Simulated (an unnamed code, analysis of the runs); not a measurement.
# linear Sn chain: one bond drawn out, part 4 of 4

Wanted: the passage from contact to tunnelling in a linear Sn chain.

unnamed code; DFT PBE, plane waves, PAW; relaxation of a chain's period (the session's first sound run).

So far, conductance of the junction (G₀): step 4 (the open system, stretch of the bond -0.2 Å) 2.94; step 8 (stretch of the bond 1.2 Å) 1.16; step 9 (stretch of the bond 1.8 Å) 0.398; step 11 (stretch of the bond 2.5 Å) 0.0966; step 12 (stretch of the bond 3.3 Å) 0.0184.

### Step 13. Transmission, stretch of the bond 4.2 Å

Level of this step: DFT PBE, plane waves, PAW; transmission of a junction in a chain (unnamed code).

The bond is now opened by 4.2 Å, the other bonds kept.

The cell differs from the one that the last finished run ended in (c 36.749 → 37.649 Å).

File input.yaml:

```yaml
crystal:
  lattice:
    - [7.5, 0.0, 0.0]
    - [0.0, 7.5, 0.0]
    - [0.0, 0.0, 37.6493346034]
  atoms:
    - { symbol: Sn, position: [0.5, 0.5, 0.0] }
    - { symbol: Sn, position: [0.5, 0.5, 0.07403702] }
    - { symbol: Sn, position: [0.5, 0.5, 0.148074041] }
    - { symbol: Sn, position: [0.5, 0.5, 0.222111061] }
    - { symbol: Sn, position: [0.5, 0.5, 0.296148081] }
    - { symbol: Sn, position: [0.5, 0.5, 0.370185101] }
    - { symbol: Sn, position: [0.5, 0.5, 0.555777878] }
    - { symbol: Sn, position: [0.5, 0.5, 0.629814899] }
    - { symbol: Sn, position: [0.5, 0.5, 0.703851919] }
    - { symbol: Sn, position: [0.5, 0.5, 0.777888939] }
    - { symbol: Sn, position: [0.5, 0.5, 0.851925959] }
    - { symbol: Sn, position: [0.5, 0.5, 0.92596298] }
kpoints:
  mp_grid: { grid: [1, 1, 4] }
scf:
  occupations: { method: fermi_dirac, width: 0.05 }
hamiltonian:
  xc: pbe
output:
  transmission:
    e_range: [-2, 2]
    de: 0.035
    kmesh: [1, 1]
    reduced_basis: true
    leads: [[11, 0]]
  dos: { projected: true, e_range: [-4, 3] }
  write_potential: true
  write_density: true
  volumetric_format: npy
```

Started as:

```
> dft run input.yaml --threads 4 --pin off --max-ram 8192MiB --backend cpu --events-out ev --progress --plain --runs-dir out
```

Numbers of over 12 decimals in the logs are rounded to 6 here.

Log:

```text
[...]
Crystal: 12 atoms, lattice volume = 2117.775 Å³
Basis set: ecut = 420 eV, 41485 PW (Γ)
Bands: 101, of which v1, the nominal top of the filled ones, is band 84 counted from 1 (83 counted from 0)
Symmetry: 16 space group operations
[...]
k-points: 3 of 4
[...]
basis      : 497 plane waves across, 47 finite elements along
  points     : 1, standing for a mesh of 1 x 1
[...]
filled         : 2.3 meV over the level at which it is neutral
    channels       : 3.000000e0 a spin
[...]
junction   : crystal 0 to crystal 0, -0.70 to 34.17 Å
    transmission   : 2.829861e-3 a spin
[...]
conductance    : 3.9125e11 S/m² at 300 K (3.9146e11 on every other energy)
[...]
resistance     : 2.5535e0 Ω µm² beyond half of each lead's own
[key lines of the parts left out:]
SCF converged after 12 iterations
Free energy (F): -72273.289742 eV
Fermi energy:    -1.946468 eV
```

Wall time 52 s (4 threads of Arm Neoverse V1, shared host); peak memory 3.4 GiB; 3.2 min of CPU time.

The conductance is 0.00284 G₀, with 3 channels a spin open in the lead. The conductance is 0.15 times that of the last run that gave one. The lead's Hamiltonian steps by 24.5 meV, which the program lets pass, though it counts in the error estimate.

### Step 14. Side by side

Times are for 4 threads of Arm Neoverse V1, shared host. The runs compared:

| no. | stretch of the bond (Å) | conductance at 300 K (G₀) | time | memory (GiB) |
| --- | --- | --- | --- | --- |
| 1 | -0.2 | 2.940 | 42 s | 3.0 |
| 2 | 0.3 | 2.845 | 44 s | 3.1 |
| 3 | 0.7 | 2.192 | 43 s | 3.1 |
| 4 | 1.2 | 1.160 | 52 s | 3.1 |
| 5 | 1.8 | 0.3982 | 55 s | 3.2 |
| 6 | 2.5 | 0.09663 | 57 s | 3.2 |
| 7 | 3.3 | 0.01835 | 52 s | 3.3 |
| 8 | 4.2 | 0.002840 | 52 s | 3.4 |

The runs together. Table of transmission by energy, zero at the Fermi level:

| energy (eV) | -0.2 | 0.3 | 1.2 | 1.8 | 3.3 | 4.2 |
| --- | --- | --- | --- | --- | --- | --- |
| -2.0000 | 0.985 | 0.947 | 0.323 | 0.0894 | 0.00232 | 2.5e-4 |
| -1.7550 | 0.984 | 0.948 | 0.346 | 0.102 | 0.00292 | 3.3e-4 |
| -1.5100 | 0.984 | 0.950 | 0.369 | 0.115 | 0.00364 | 4.3e-4 |
| -1.2650 | 0.984 | 0.953 | 0.394 | 0.129 | 0.00456 | 5.7e-4 |
| -0.9850 | 0.985 | 0.956 | 0.423 | 0.148 | 0.00592 | 7.9e-4 |
| -0.7400 | 2.18 | 1.60 | 0.469 | 0.170 | 0.00748 | 0.00106 |
| -0.4950 | 2.84 | 2.60 | 0.662 | 0.223 | 0.00998 | 0.00146 |
| -0.2500 | 2.92 | 2.80 | 0.970 | 0.318 | 0.0139 | 0.00207 |
| -0.0050 | 2.94 | 2.85 | 1.17 | 0.400 | 0.0183 | 0.00283 |
| 0.2400 | 2.93 | 2.82 | 1.07 | 0.380 | 0.0206 | 0.00348 |
| 0.4850 | 2.90 | 2.76 | 0.961 | 0.356 | 0.0232 | 0.00433 |
| 0.7650 | 2.88 | 2.72 | 0.913 | 0.358 | 0.0280 | 0.00580 |
| 1.0100 | 2.87 | 2.70 | 0.915 | 0.375 | 0.0341 | 0.00768 |
| 1.2550 | 2.87 | 2.70 | 0.936 | 0.400 | 0.0422 | 0.0104 |
| 1.5000 | 2.87 | 2.71 | 0.971 | 0.432 | 0.0532 | 0.0145 |
| 1.7450 | 2.87 | 2.71 | 1.01 | 0.469 | 0.0684 | 0.0209 |

### Step 15. The trend

This step: exponential fit of the tunnelling conductance (analysis of the runs above).

A straight line through the logarithm tests for exponential decay.

Conductance of the junction against stretch of one bond:

| stretch of one bond (Å) | conductance of the junction (G₀) |
| --- | --- |
| 1.800 | 0.398 |
| 2.500 | 0.0966 |
| 3.300 | 0.0184 |
| 4.200 | 0.00284 |

Least-squares line through the logarithm of the conductance of the junction (ln values against stretch of one bond). The fit:

| slope | intercept | r.m.s. residual | points |
| --- | --- | --- | --- |
| -2.062 | 2.802 | 0.01041 | 4 |

By hand, from the two widest gaps: β = ln(0.0184 / 0.00284) / 0.9 Å = 2.07 per Å. With G ∝ exp(−2κd), κ = 1.037 Å⁻¹, and a flat barrier of ħ²κ²/2m = 3.81 eV·Å² × κ² = 4.09 eV would give it.

### Step 16. A repeat with changed settings

This step: DFT PBE, plane waves, PAW; transmission of a junction in a chain; changed: scf.occupations.width = null, scf.occupations.method = "tetrahedron", basis.ecutrho_ratio = 4 (unnamed code).

The atoms of the transmission run (1.2 Å) are kept and the input is varied, to see whether the result depends on it.

input.yaml, the sections that differ from step 13:

```yaml
crystal:
  lattice:
    - [7.5, 0.0, 0.0]
    - [0.0, 7.5, 0.0]
    - [0.0, 0.0, 34.6493346034]
  atoms:
    - { symbol: Sn, position: [0.5, 0.5, 0.0] }
    - { symbol: Sn, position: [0.5, 0.5, 0.080447275] }
    - { symbol: Sn, position: [0.5, 0.5, 0.16089455] }
    - { symbol: Sn, position: [0.5, 0.5, 0.241341825] }
    - { symbol: Sn, position: [0.5, 0.5, 0.3217891] }
    - { symbol: Sn, position: [0.5, 0.5, 0.402236375] }
    - { symbol: Sn, position: [0.5, 0.5, 0.51731635] }
    - { symbol: Sn, position: [0.5, 0.5, 0.597763625] }
    - { symbol: Sn, position: [0.5, 0.5, 0.6782109] }
    - { symbol: Sn, position: [0.5, 0.5, 0.758658175] }
    - { symbol: Sn, position: [0.5, 0.5, 0.83910545] }
    - { symbol: Sn, position: [0.5, 0.5, 0.919552725] }
scf:
  occupations: { method: tetrahedron }
basis:
  ecutrho_ratio: 4
# kpoints, hamiltonian, output: as in step 13
```

Log:

```text
[...]
Crystal: 12 atoms, lattice volume = 1949.025 Å³
Basis set: ecut = 420 eV, 38195 PW (Γ)
Bands: 101, of which v1, the nominal top of the filled ones, is band 84 counted from 1 (83 counted from 0)
Symmetry: 16 space group operations
[...]
k-points: 3 of 4
[...]
SCF iter   1: F=—  HF=-72273.399612 eV  |F-HF|=—  |Δ(HF+E_count)|=         —  Δρ=1.89e-3  dr2=2.11e-1  ethr=1.77e-3  ⟨swp⟩=6.3  Hψ=1102  notcnv=0  defer=10
[...]
SCF iter  16: F=-72273.373906 eV  HF=-72273.373906 eV  |F-HF|=4.86e-8  |Δ(HF+E_count)|=   1.17e-8  Δρ=4.50e-7  dr2=5.92e-8  ethr=5.95e-11  ⟨swp⟩=1.0  Hψ=645  notcnv=0
SCF 1 converged in 16 iterations: F = -72273.373906 eV  dr2 = 5.92e-8
[...]
transmission: 44 of 264 steps passed
transmission: 88 of 264 steps passed
[...]
transmission: 264 of 264 steps passed
[...]
SCF converged after 16 iterations
Stability not checked: this state was not tested for a lower state beside it, because cold or Methfessel-Paxton smearing, or corrected tetrahedra, fill the levels in a way that the test cannot read (fill_not_monotonic; see scf.lower_state_search)
Free energy (F): -72273.373906 eV
[...]
Internal energy: -72273.373906 eV  (E = F + TS)
E sigma→0 (E₀):  -72273.373906 eV
Fermi energy:    -1.791646 eV
[...]
--- Band table (eV) ---
  k-point 0: bands = [... 80 lower, -2.2863, -2.0099, -2.0099, -1.8444, -1.8444, -1.4123, -1.4123, -1.1358, ... 13 higher]
  k-point 1: bands = [... 80 lower, -2.2672, -2.0504, -2.0504, -1.7916, -1.7916, -1.4720, -1.4720, -1.3146, ... 13 higher]
  k-point 2: bands = [... 80 lower, -2.1010, -2.0859, -2.0859, -1.7367, -1.7367, -1.5835, -1.5332, -1.5332, ... 13 higher]
--- Transmission ---
  basis      : 497 plane waves across, 44 finite elements along
  points     : 1, standing for a mesh of 1 x 1
[...]
filled         : 1.1 meV over the level at which it is neutral
    channels       : 3.000000e0 a spin
[...]
junction   : crystal 0 to crystal 0, -0.70 to 31.17 Å
    transmission   : 1.137010e0 a spin
[...]
conductance    : 1.5592e14 S/m² at 300 K (1.5588e14 on every other energy)
[...]
resistance     : 3.9935e-3 Ω µm² beyond half of each lead's own
```

It took 51 s on 4 threads; peak memory 3.1 GiB; 3.2 min of CPU time.

Numbers from this step:

```
transmission at the energy nearest the Fermi level, one spin : 1.137
step of the lead's Hamiltonian                               : 21.4 meV
conductance of the junction                                  : 1.132 G₀
```

Transmission, one spin against energy, zero at the Fermi level:

| energy (eV) | transmission, one spin |
| --- | --- |
| -2.000 | 0.321 |
| -1.790 | 0.341 |
| -1.615 | 0.358 |
| -1.405 | 0.378 |
| -1.195 | 0.399 |
| -0.985 | 0.421 |
| -0.810 | 0.439 |
| -0.600 | 0.565 |
| -0.390 | 0.778 |
| -0.215 | 1.000 |
| -0.005 | 1.14 |
| 0.205 | 1.08 |
| 0.415 | 0.982 |
| 0.590 | 0.936 |
| 0.800 | 0.915 |
| 1.010 | 0.919 |
| 1.185 | 0.933 |
| 1.395 | 0.958 |
| 1.605 | 0.991 |
| 1.815 | 1.02 |

It took 51 s against 52 s for the run it varies, and the conductance is 1.13 G₀ against 1.16 G₀.

Side by side:

| quantity | this run | the run it varies | difference |
| --- | --- | --- | --- |
| transmission at the energy nearest the Fermi level, one spin | 1.1370 | 1.1655 | -0.0285 |
| conductance of the junction (G₀) | 1.1320 | 1.1598 | -0.0278 |

### Step 17. A repeat with changed settings: scf.initial_density.chi_scale = 0.0

This step: DFT PBE, plane waves, PAW; transmission of a junction in a chain; changed: scf.initial_density.chi_scale = 0.0 (unnamed code).

The atoms of the transmission run (1.2 Å) are kept and the input is varied, to see whether the result depends on it.

input.yaml: that of step 16 with these lines changed.

```diff
@@ -21,3 +21,4 @@
 scf:
-  occupations: { method: tetrahedron }
+  occupations: { method: fermi_dirac, width: 0.05 }
+  initial_density: { chi_scale: 0.0 }
 hamiltonian:
@@ -35,3 +36 @@
   volumetric_format: npy
-basis:
-  ecutrho_ratio: 4
```

Log:

```text
[...]
Crystal: 12 atoms, lattice volume = 1949.025 Å³
Basis set: ecut = 420 eV, 38195 PW (Γ)
Bands: 101, of which v1, the nominal top of the filled ones, is band 84 counted from 1 (83 counted from 0)
Symmetry: 16 space group operations
[...]
k-points: 3 of 4
[...]
SCF iter   1: F=—  HF=-72274.339997 eV  |F-HF|=—  |Δ(HF+E_count)|=         —  Δρ=7.56e-3  dr2=6.90e0  ethr=3.10e-3  ⟨swp⟩=6.0  Hψ=1105  notcnv=0
[...]
SCF iter  11: F=-72273.466471 eV  HF=-72273.466471 eV  |F-HF|=3.16e-8  |Δ(HF+E_count)|=   1.22e-7  Δρ=1.03e-6  dr2=5.26e-8  ethr=5.95e-11  ⟨swp⟩=11.7  Hψ=953  notcnv=0
SCF 1 converged in 11 iterations: F = -72273.466471 eV  dr2 = 5.26e-8
[...]
transmission: 44 of 264 steps passed
transmission: 88 of 264 steps passed
[...]
transmission: 264 of 264 steps passed
[...]
SCF converged after 11 iterations
Free energy (F): -72273.466471 eV
[...]
Internal energy: -72273.327013 eV  (E = F + TS)
E sigma→0 (E₀):  -72273.396742 eV
Entropy (-TS):   -0.139459 eV (-11.622 meV/atom)
Fermi energy:    -1.789321 eV
[...]
--- Band table (eV) ---
  k-point 0: bands = [... 80 lower, -2.2844, -2.0069, -2.0069, -1.8440, -1.8440, -1.4125, -1.4125, -1.1358, ... 13 higher]
  k-point 1: bands = [... 80 lower, -2.2652, -2.0480, -2.0480, -1.7904, -1.7904, -1.4725, -1.4725, -1.3135, ... 13 higher]
  k-point 2: bands = [... 80 lower, -2.0995, -2.0838, -2.0838, -1.7345, -1.7345, -1.5827, -1.5344, -1.5344, ... 13 higher]
--- Transmission ---
  basis      : 497 plane waves across, 44 finite elements along
  points     : 1, standing for a mesh of 1 x 1
[...]
filled         : 1.7 meV over the level at which it is neutral
    channels       : 3.000000e0 a spin
[...]
junction   : crystal 0 to crystal 0, -0.70 to 31.17 Å
    transmission   : 1.165483e0 a spin
[...]
conductance    : 1.5974e14 S/m² at 300 K (1.5969e14 on every other energy)
[...]
resistance     : 3.8402e-3 Ω µm² beyond half of each lead's own
```

Elapsed: 51 s, on 4 threads; peak memory 3.1 GiB; 3.2 min of CPU time.

This step gave:

| Item | Value |
| --- | --- |
| energy at zero smearing | -72273.3967 eV |
| transmission at the energy nearest the Fermi level, one spin | 1.165 |
| step of the lead's Hamiltonian | 21 meV |
| conductance of the junction | 1.160 G₀ |

Transmission, one spin against energy, zero at the Fermi level:

| energy (eV) | transmission, one spin |
| --- | --- |
| -2.000 | 0.323 |
| -1.790 | 0.343 |
| -1.615 | 0.359 |
| -1.405 | 0.379 |
| -1.195 | 0.401 |
| -0.985 | 0.423 |
| -0.810 | 0.441 |
| -0.600 | 0.567 |
| -0.390 | 0.782 |
| -0.215 | 1.02 |
| -0.005 | 1.17 |
| 0.205 | 1.09 |
| 0.415 | 0.986 |
| 0.590 | 0.934 |
| 0.800 | 0.911 |
| 1.010 | 0.915 |
| 1.185 | 0.929 |
| 1.395 | 0.955 |
| 1.605 | 0.988 |
| 1.815 | 1.02 |

It took 51 s against 52 s for the run it varies, and the conductance is 1.16 G₀ against 1.16 G₀.

The transmission at the energy nearest the Fermi level, one spin, channels at the energy nearest the Fermi level, one spin, step of the lead's Hamiltonian and conductance of the lead as this run defines it stay within 0.2 % plus 0.001 of the run it varies.

### Step 18. Results

| Property | Result |
| --- | --- |
| conductance, bond stretched by -0.2 Å | 2.94 G₀ |
| conductance, bond stretched by 0.3 Å | 2.84 G₀ |
| conductance, bond stretched by 0.7 Å | 2.19 G₀ |
| conductance, bond stretched by 1.2 Å | 1.16 G₀ |
| conductance, bond stretched by 1.8 Å | 0.398 G₀ |
| conductance, bond stretched by 2.5 Å | 0.0966 G₀ |
| conductance, bond stretched by 3.3 Å | 0.0184 G₀ |
| conductance, bond stretched by 4.2 Å | 0.00284 G₀ |
| mean slope of −ln G over the 4 widest gaps | 2.06 per Å, one decade in 1.12 Å |

In words: The conductance falls from 2.94 G₀ to 0.00284 G₀ as the bond goes from -0.2 to 4.2 Å of stretch. The fit over the 4 widest gaps begins near contact or bends, so its slope of 2.06 per Å is a mean and no vacuum decay constant. The other bonds were kept at the relaxed length, so the jump to contact of a real chain is absent. Transport is coherent and elastic here: the atoms are frozen, so scattering by vibrations plays no part. The lead's cell of one atom keeps the chain straight and evenly spaced; a zigzag or dimerised form may lie lower.

[Logs are printed without paths, hosts, clocks, repeated set-up lines and the standing remarks that a program may print on its own settings, such as how far it seeks lower states.]

[Hosts, paths, dates, database ids (printed as entryN), source tags and the programs' standing remarks are cut or masked in the printed files.]
